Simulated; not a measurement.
# From PBEsol to G0W0: Si5BPC5 (zincblende [110] superlattice), part 3 of 3

How far does one-shot GW move the PBEsol gap of Si5BPC5 (zincblende [110] superlattice)?

PBEsol, then G0W0 on it, plane waves, PAW. Known limits of the many-body steps: finite bands, screening cutoff and k mesh; no spin-orbit coupling in G0W0.

So far. Step 3 (Bands along the symmetry lines): Over mesh and path the gap is 0.265 eV, from k = (0.000, 0.000, 0.500) to k = (-0.500, 0.000, 0.500). The least direct gap found is 0.571 eV, at k = Γ. The program's warnings for this run: structure snapped to symmetry.

In doubt: masses and optical values from hybrid runs of this build are listed as unsure (in some of the runs), which bears on the screening that GW takes from such a start.

### Step 4. The quasiparticle correction

G0W0 replaces the xc potential by a self-energy built once from the orbitals of the start. Levels are corrected in the window of bands that the input names, at points of the mesh.

This step: G0W0 on PBEsol, plane waves, PAW; PAW set soft_1.

input.yaml reads:

```yaml
crystal:
  lattice:
    - [3.1040577841, 0.0, 0.0]
    - [0.0, 4.4176228457, 1.0201e-06]
    - [0.0, 2.1064e-06, 9.314878733]
  atoms:
    - { symbol: B, position: [0.0, -0.0630640916, 0.0879521971] }
    - { symbol: P, position: [0.5, 0.1993212599, 0.0879523913] }
    - { symbol: Si, position: [0.5, 0.5206301293, 0.2680755177] }
    - { symbol: C, position: [0.0, 0.7590498563, 0.2506720883] }
    - { symbol: Si, position: [0.0, 0.0104186421, 0.4199577957] }
    - { symbol: C, position: [0.5, 0.258045131, 0.425786261] }
    - { symbol: Si, position: [0.5, 0.5090538712, 0.5879529891] }
    - { symbol: C, position: [0.0, 0.7584025738, 0.5879516152] }
    - { symbol: Si, position: [0.0, 0.0104173392, 0.7559473757] }
    - { symbol: C, position: [0.5, 0.2580448968, 0.750119737] }
    - { symbol: Si, position: [0.5, 0.5206316804, 0.9078289643] }
    - { symbol: C, position: [0.0, 0.7590487117, 0.9252326099] }
kpoints:
  mp_grid: { grid: [4, 4, 2] }
hamiltonian:
  xc: pbesol
  pseudopotentials: { kind: paw, paw: { folder: soft_1 }, xc_functional: pbe }
scf:
  occupations: { method: fixed }
gw:
  n_empty_bands: 334
  ecut_chi: 110.0
  qp_bands: [v4, c4]
  qp_kpoints: band_edges
  screening: { model: contour_deformation }
```

Launch:

```bash
$ dft run input.yaml --threads 4 --pin off --max-ram 17510MiB --backend cpu --events-out ev --progress --plain --runs-dir out
```

Numbers of over 12 decimals in the logs are rounded to 6 here.

The program printed:

```text
[...]
Crystal: 12 atoms, lattice volume = 127.731 Å³
Basis set: ecut = 420 eV, 2479 PW (Γ)
Bands: 36, of which v1, the nominal top of the filled ones, is band 24 counted from 1 (23 counted from 0)
Symmetry: 4 space group operations
[...]
k-points: 18 of 32 (time reversal used)
[...]
SCF iter   1: F=—  HF=-5242.876177 eV  |F-HF|=—  |Δ(HF+E_count)|=         —  Δρ=1.19e-1  dr2=2.26e1  ethr=3.10e-3  ⟨swp⟩=5.3  Hψ=2748  notcnv=0  defer=156
[...]
SCF iter   8: F=-5235.774687 eV  HF=-5235.774687 eV  |F-HF|=5.91e-9  |Δ(HF+E_count)|=   7.65e-8  Δρ=4.82e-6  dr2=2.09e-8  ethr=2.08e-10  ⟨swp⟩=14.9  Hψ=4341  notcnv=0
SCF 1 converged in 8 iterations: F = -5235.774687 eV  dr2 = 2.09e-8
[...]
G₀W₀ screening: q 1/18
[... further progress lines ...]
SCF converged after 8 iterations
Free energy (F): -5235.774687 eV
[...]
Internal energy: -5235.774687 eV  (E = F + TS)
E sigma→0 (E₀):  -5235.774687 eV
Fermi energy:    9.975215 eV
[...]
--- Band table (eV; the first three rows and the last of 18) ---
  k-point 0: bands = [... 20 lower, 8.8569, 9.4264, 9.5303, 9.9508, 10.5119, 12.6825, 12.7532, 13.1222, ... 8 higher]
  k-point 1: bands = [... 20 lower, 8.3171, 8.9889, 9.0568, 9.9752, 11.3547, 11.7380, 13.9221, 14.5580, ... 8 higher]
  k-point 2: bands = [... 20 lower, 8.3694, 8.6175, 8.8156, 9.4723, 11.1445, 13.1631, 13.2144, 13.6656, ... 8 higher]
  k-point 17: bands = [... 20 lower, 7.3752, 7.5808, 7.6658, 8.0927, 13.6533, 13.8869, 14.0761, 14.2102, ... 8 higher]
--- G₀W₀: contour deformation, 8 samples at zero and on the imaginary axis and 1 off it, 32 q-points, 334 empty bands' worth ---
  eigenvalues of the whole cell's RPA ε∞ on this k-mesh (on a slab, of 1 + 4πα/V) = 7.5760, 7.8922, 9.0127; static W/v taken at q = 0 is 0.119946
  gw.qp_kpoints: band_edges: 9 of 18 stored k-points solved, in 1 pass; an edge of the gap read off the rows below is read off those points alone
    valence top: of the k-points left out ik 2 came nearest to being solved in a further pass, in band 24 (counted from 1, as in the quasiparticle table): it holds the edge there only if its correction is more favourable than any solved in that band by at least 0.503 eV; those differ by 0.180 eV
    conduction bottom: of the k-points left out ik 2 came nearest to being solved in a further pass, in band 25 (counted from 1, as in the quasiparticle table): it holds the edge there only if its correction is more favourable than any solved in that band by at least 0.914 eV; those differ by 0.160 eV
    ik  band        ε_KS         Σx   Σc(E_QP)       V_xc       Z   E_QP_lin       E_QP  E_QP is
     0    21      8.8569   -18.3303     2.2972   -15.5976  0.7837     8.4202     8.4214  root
     0    22      9.4264   -17.8473     1.9230   -15.5174  0.7878     9.0183     9.0195  root
     0    23      9.5303   -17.7308     1.8430   -15.5045  0.7880     9.1460     9.1471  root
     0    24      9.9508   -17.6398     1.7421   -15.4690  0.7881     9.5208     9.5221  root
     0    25     10.5119    -7.1812    -4.0399   -11.6079  0.8110    10.8997    10.8987  root
     0    26     12.6825    -7.1318    -4.5850   -12.2210  0.8039    13.1892    13.1868  root
     0    27     12.7532    -7.3296    -4.4706   -12.2808  0.8071    13.2357    13.2338  root
     0    28     13.1222    -7.2031    -4.5643   -12.2961  0.8080    13.6534    13.6510  root
     1    21      8.3171   -17.8477     2.1919   -15.2002  0.7828     7.8598     7.8614  root
     1    22      8.9889   -18.3653     2.2802   -15.6669  0.7845     8.5693     8.5707  root
     1    23      9.0568   -17.4088     1.8566   -15.1191  0.7870     8.6221     8.6237  root
     1    24      9.9752   -17.6797     1.7440   -15.5114  0.7881     9.5497     9.5510  root
     1    25     11.3547    -7.2912    -4.2351   -11.9633  0.8081    11.7931    11.7917  root
     1    26     11.7380    -7.3145    -4.3129   -12.0703  0.8068    12.1823    12.1807  root
     1    27     13.9221    -7.4214    -4.7202   -12.6651  0.7951    14.4482    14.4455  root
     1    28     14.5580    -7.6250    -4.9078   -13.1206  0.7950    15.1493    15.1457  root
     3    21      8.4059   -18.2915     2.4205   -15.4052  0.7826     7.9378     7.9400  root
     3    22      8.8821   -17.8511     2.0293   -15.3867  0.7857     8.4457     8.4471  root
     3    23      9.1739   -17.7991     1.9331   -15.4595  0.7862     8.7660     8.7673  root
     3    24      9.4579   -17.4982     1.8404   -15.1893  0.7861     8.9878     8.9895  root
     3    25     11.9742    -7.1641    -4.3982   -12.0276  0.8067    12.4413    12.4395  root
     3    26     12.2384    -7.3542    -4.4234   -12.2435  0.8043    12.7060    12.7043  root
     3    27     14.1406    -7.5752    -4.7903   -12.9046  0.7925    14.6829    14.6796  root
     3    28     14.5353    -8.5928    -4.8634   -14.0568  0.7912    15.1396    15.1360  root
     4    21      7.7667   -18.5321     2.6666   -15.3649  0.7764     7.2634     7.2660  root
     4    22      8.1785   -17.9247     2.2350   -15.2163  0.7807     7.7028     7.7050  root
     4    23      8.4334   -17.5610     2.0379   -15.0036  0.7824     7.9118     7.9139  root
     4    24      9.0315   -17.4823     1.9659   -15.0073  0.7836     8.5202     8.5224  root
     4    25     12.4391    -7.7450    -4.4088   -12.6325  0.8027    12.9196    12.9177  root
     4    26     13.0077    -7.4679    -4.5737   -12.5397  0.8036    13.5081    13.5058  root
     4    27     14.1410    -7.8529    -4.8702   -13.2915  0.7939    14.7128    14.7094  root
     4    28     14.1782    -8.7483    -4.8520   -14.2000  0.7914    14.7816    14.7780  root
     5    21      8.0421   -18.6220     2.5988   -15.5369  0.7781     7.5536     7.5558  root
     5    22      8.2881   -17.8243     2.1610   -15.1905  0.7816     7.8133     7.8152  root
     5    23      8.4711   -17.7796     2.1311   -15.1613  0.7821     7.9819     7.9840  root
     5    24      9.0384   -17.5008     1.9705   -15.0212  0.7837     8.5271     8.5294  root
     5    25     13.1491    -7.9239    -4.5591   -12.9893  0.7966    13.6577    13.6554  root
     5    26     13.6280    -7.6110    -4.7834   -12.9458  0.7968    14.1826    14.1794  root
     5    27     13.7599    -7.2973    -4.7980   -12.6459  0.8001    14.3138    14.3106  root
     5    28     13.8999    -8.1787    -4.7753   -13.5066  0.7957    14.4560    14.4526  root
[...]
13    25     10.2305    -7.4942    -3.8957   -11.7621  0.8116    10.6036    10.6027  root
    13    26     10.6949    -7.0462    -3.9865   -11.4049  0.8128    11.0680    11.0672  root
    13    27     12.3667    -7.4130    -4.2754   -12.1485  0.8082    12.8285    12.8268  root
    13    28     12.6415    -7.7518    -4.3564   -12.6182  0.8106    13.1536    13.1515  root
    16    21      7.7940   -18.2158     2.4785   -15.2671  0.7787     7.3221     7.3238  root
    16    22      8.0589   -18.2129     2.3031   -15.4194  0.7817     7.5663     7.5686  root
    16    23      8.4469   -18.0058     2.2410   -15.3073  0.7816     7.9877     7.9894  root
    16    24      8.6353   -18.0727     2.1668   -15.4060  0.7839     8.1332     8.1354  root
    16    25     13.4383    -8.5253    -4.5789   -13.6369  0.7939    13.9736    13.9709  root
    16    26     13.5462    -7.5816    -4.5780   -12.7024  0.7953    14.0921    14.0890  root
    16    27     14.1105    -7.8238    -4.6890   -13.0939  0.7943    14.6953    14.6916  root
    16    28     14.3454    -8.2907    -4.8202   -13.6834  0.7935    14.9212    14.9179  root
```

The job ended after 4.8 min (4 threads of Arm Neoverse V1, shared host; peak memory 2 GiB; 18 min of CPU time).

This step gave:

| Property | Result |
| --- | --- |
| bands summed | 358 |
| RPA ε∞ on this mesh (eigenvalues) | 7.576, 7.892, 9.013 |
| plane waves in the screening matrix | 345 |
| q-points in the mesh | 32 |
| G0W0 gap over the corrected points | 1.052 eV |
| k of the valence top | 0, 0, -0.5 |
| k of the conduction bottom | -0.5, 0, -0.5 |
| starting gap on the mesh | 0.2553 eV |
| Z at the valence top | 0.7881 |
| Z at the conduction bottom | 0.8116 |
| least direct G0W0 gap over the corrected points | 1.377 eV |

Over 9 of 18 irreducible mesh points the G0W0 gap is 1.052 eV, from k = (0.000, 0.000, -0.500) to k = (-0.500, 0.000, -0.500). The PBEsol gap of this run on the mesh is 0.255 eV. The two states that bound the G0W0 gap lie that far apart at the start, so the correction of the gap is 1.052 − 0.255 = +0.797 eV. The start of this run differs from the step before in mesh (8×6×4 and 4×4×2) and occupations. The program's warnings for this run: structure snapped to symmetry.

Labels follow the order of the start: v1 is the top filled band, c1 the lowest empty one; levels that stay degenerate share a row, the window can cut a multiplet, doubted levels are not marked in this list, bands outside the window were not corrected, and the list may be a part of the corrected levels. The levels before and after the correction (eV, zero at the valence-band top of each column):

|  | conduction bottom | valence top |
| --- | --- | --- |
| Kohn-Sham | 0.26 | 0.00 |
| G0W0 | 1.05 | 0.00 |

|  | level | occupation | energy (eV) |
| --- | --- | --- | --- |
| Kohn-Sham | (0 0 -0.5) v3 | 2 | -0.986 |
| Kohn-Sham | (0 0 -0.5) v2 | 2 | -0.918 |
| Kohn-Sham | (0 0 -0.5) v1 | 2 | 0.000 |
| Kohn-Sham | (0 0 -0.5) c1 | 0 | 1.379 |
| Kohn-Sham | (0 0 -0.5) c2 | 0 | 1.763 |
| Kohn-Sham | (0 0 -0.5) c3 | 0 | 3.947 |
| Kohn-Sham | (-0.5 0 -0.5) v3 | 2 | -3.301 |
| Kohn-Sham | (-0.5 0 -0.5) v2 | 2 | -2.956 |
| Kohn-Sham | (-0.5 0 -0.5) v1 | 2 | -2.726 |
| Kohn-Sham | (-0.5 0 -0.5) c1 | 0 | 0.255 |
| Kohn-Sham | (-0.5 0 -0.5) c2 | 0 | 0.720 |
| Kohn-Sham | (-0.5 0 -0.5) c3 | 0 | 2.392 |
| G0W0 | (0 0 -0.5) v3 | 2 | -0.980 |
| G0W0 | (0 0 -0.5) v2 | 2 | -0.927 |
| G0W0 | (0 0 -0.5) v1 | 2 | 0.000 |
| G0W0 | (0 0 -0.5) c1 | 0 | 2.241 |
| G0W0 | (0 0 -0.5) c2 | 0 | 2.630 |
| G0W0 | (0 0 -0.5) c3 | 0 | 4.895 |
| G0W0 | (-0.5 0 -0.5) v3 | 2 | -3.434 |
| G0W0 | (-0.5 0 -0.5) v2 | 2 | -3.064 |
| G0W0 | (-0.5 0 -0.5) v1 | 2 | -2.906 |
| G0W0 | (-0.5 0 -0.5) c1 | 0 | 1.052 |
| G0W0 | (-0.5 0 -0.5) c2 | 0 | 1.516 |
| G0W0 | (-0.5 0 -0.5) c3 | 0 | 3.276 |

The parts of the quasiparticle energy for the two states that bound the G0W0 gap, in eV on the run's own scale (QP = start + Σx + Σc − Vxc, with Σc at the quasiparticle energy):

| edge | k | band | start | Σx | Σc | Vxc | Z | QP |
| --- | --- | --- | --- | --- | --- | --- | --- | --- |
| valence top | (0.000, 0.000, -0.500) | 24 | 9.975 | −17.680 | 1.744 | −15.511 | 0.788 | 9.551 |
| conduction bottom | (-0.500, 0.000, -0.500) | 25 | 10.230 | −7.494 | −3.896 | −11.762 | 0.812 | 10.603 |

### Step 5. Side by side

Each gap is the least one over the points named; times are wall times on shared hosts, not benchmarks. A G0W0 time includes the run's own self-consistent start. Rows marked * are further runs, not shown as steps, whose inputs differ from the G0W0 step on the same start in the columns given; solver thresholds can differ too. Symmetry makes (0.000, 0.000, 0.500) and (0.000, 0.000, -0.500) one point. Symmetry makes (-0.500, 0.000, 0.500) and (-0.500, 0.000, -0.500) one point.

| level | mesh | files, cutoff | bands summed, screening | points | gap (eV) | valence top | conduction bottom | least direct gap (eV) | time |
| --- | --- | --- | --- | --- | --- | --- | --- | --- | --- |
| PBEsol | 8×6×4 | soft_1 PAW, 420 eV | - | mesh and path | 0.265 | (0.000, 0.000, 0.500) | (-0.500, 0.000, 0.500) | 0.571 | 15 s |
| G0W0@PBEsol* | 4×4×2 | soft_1 PAW, 420 eV | 108, 44 eV | 9 of 18 irreducible mesh points | 0.749 | (0.000, 0.000, -0.500) | (-0.500, 0.000, -0.500) | 1.071 | 35 s |
| G0W0@PBEsol | 4×4×2 | soft_1 PAW, 420 eV | 358, 110 eV | 9 of 18 irreducible mesh points | 1.052 | (0.000, 0.000, -0.500) | (-0.500, 0.000, -0.500) | 1.377 | 4.8 min |

### Step 6. What came out

```yaml
pbesol_gap_over_mesh_and_path: 0.265 eV, from k = (0.000, 0.000, 0.500) to k = (-0.500, 0.000, 0.500)
g0w0_pbesol_gap_over_9_of_18_irreducible_mesh_points: 1.052 eV, from k = (0.000, 0.000, -0.500) to k = (-0.500, 0.000, -0.500)
gw_settings: 4×4×2 mesh, 334 empty bands, screening to 110 eV, PAW set soft_1 files
known_limits: finite bands, screening cutoff and k mesh; no spin-orbit coupling in G0W0
```

What this shows: Over 9 of 18 irreducible mesh points the G0W0 gap is 1.052 eV, from k = (0.000, 0.000, -0.500) to k = (-0.500, 0.000, -0.500). The PBEsol gap of this run on the mesh is 0.255 eV. The two states that bound the G0W0 gap lie that far apart at the start, so the correction of the gap is 1.052 − 0.255 = +0.797 eV. The valence state moves by 9.551 − 9.975 = −0.424 eV and the conduction state by 10.603 − 10.230 = +0.373 eV, on the run's own scale; with 108 bands the edge states move by +0.313 and +0.806 eV, so the split between the edges depends on the bands and cutoff. Both edges that PBEsol shows over mesh and path lie at k points where levels were corrected. Levels at other points were not corrected, so a lower G0W0 gap elsewhere in the zone is not ruled out. From 108 bands and 44 eV to 358 bands and 110 eV the gap moves by 1.052 − 0.749 = +0.303 eV; bands and screening cutoff rise together, so their parts are not told apart. Two runs can't test a law of convergence, so the limit is not known. G0W0 on other starts in this series, not shown as steps and not all at these settings: 1.194 eV on HSE06 (4×4×2, soft_1 PAW, 179 bands, 66 eV). For the G0W0 step: the program's warnings for this run: structure snapped to symmetry. For the further run with 108 bands on the 4×4×2 mesh, the program warns: structure snapped to symmetry. The G0W0 runs are scalar-relativistic. No pair of G0W0 runs that differ in the mesh alone is shown (4×4×2 is a supercell whose nearest images lie 12 Å apart), so the error from the mesh is not known here. G0W0 is shown with one set of atomic data (soft_1 PAW), so the error from the files is not known here.

[Paths, hosts, dates, memory and timing lines, banners, echoed tables and standing remarks are left out of the program output.]

[Logs are printed without paths, hosts, clocks, repeated set-up lines and the standing remarks that a program may print on its own settings, such as how far it seeks lower states.]

[Runs of the session that timed out or met a known fault of the program may be left out.]

[Cells called generated may have been cut or substituted from an entry of the Crystallography Open Database or the Materials Project.]

[Hosts, paths, dates, database ids (printed as entryN), source tags and the programs' standing remarks are cut or masked in the printed files.]

[Where an RPA ε∞ is given, it is that of the G0W0 mesh and is not shown converged in it. Names of k-points follow the symmetry that the program found, which can be lower than the space group named. Band edges on a path are those of the sampled points; other points can move an edge, and change direct to indirect where valleys lie close.]

[Hybrid gaps are those of their k-mesh and are not shown converged in it.]
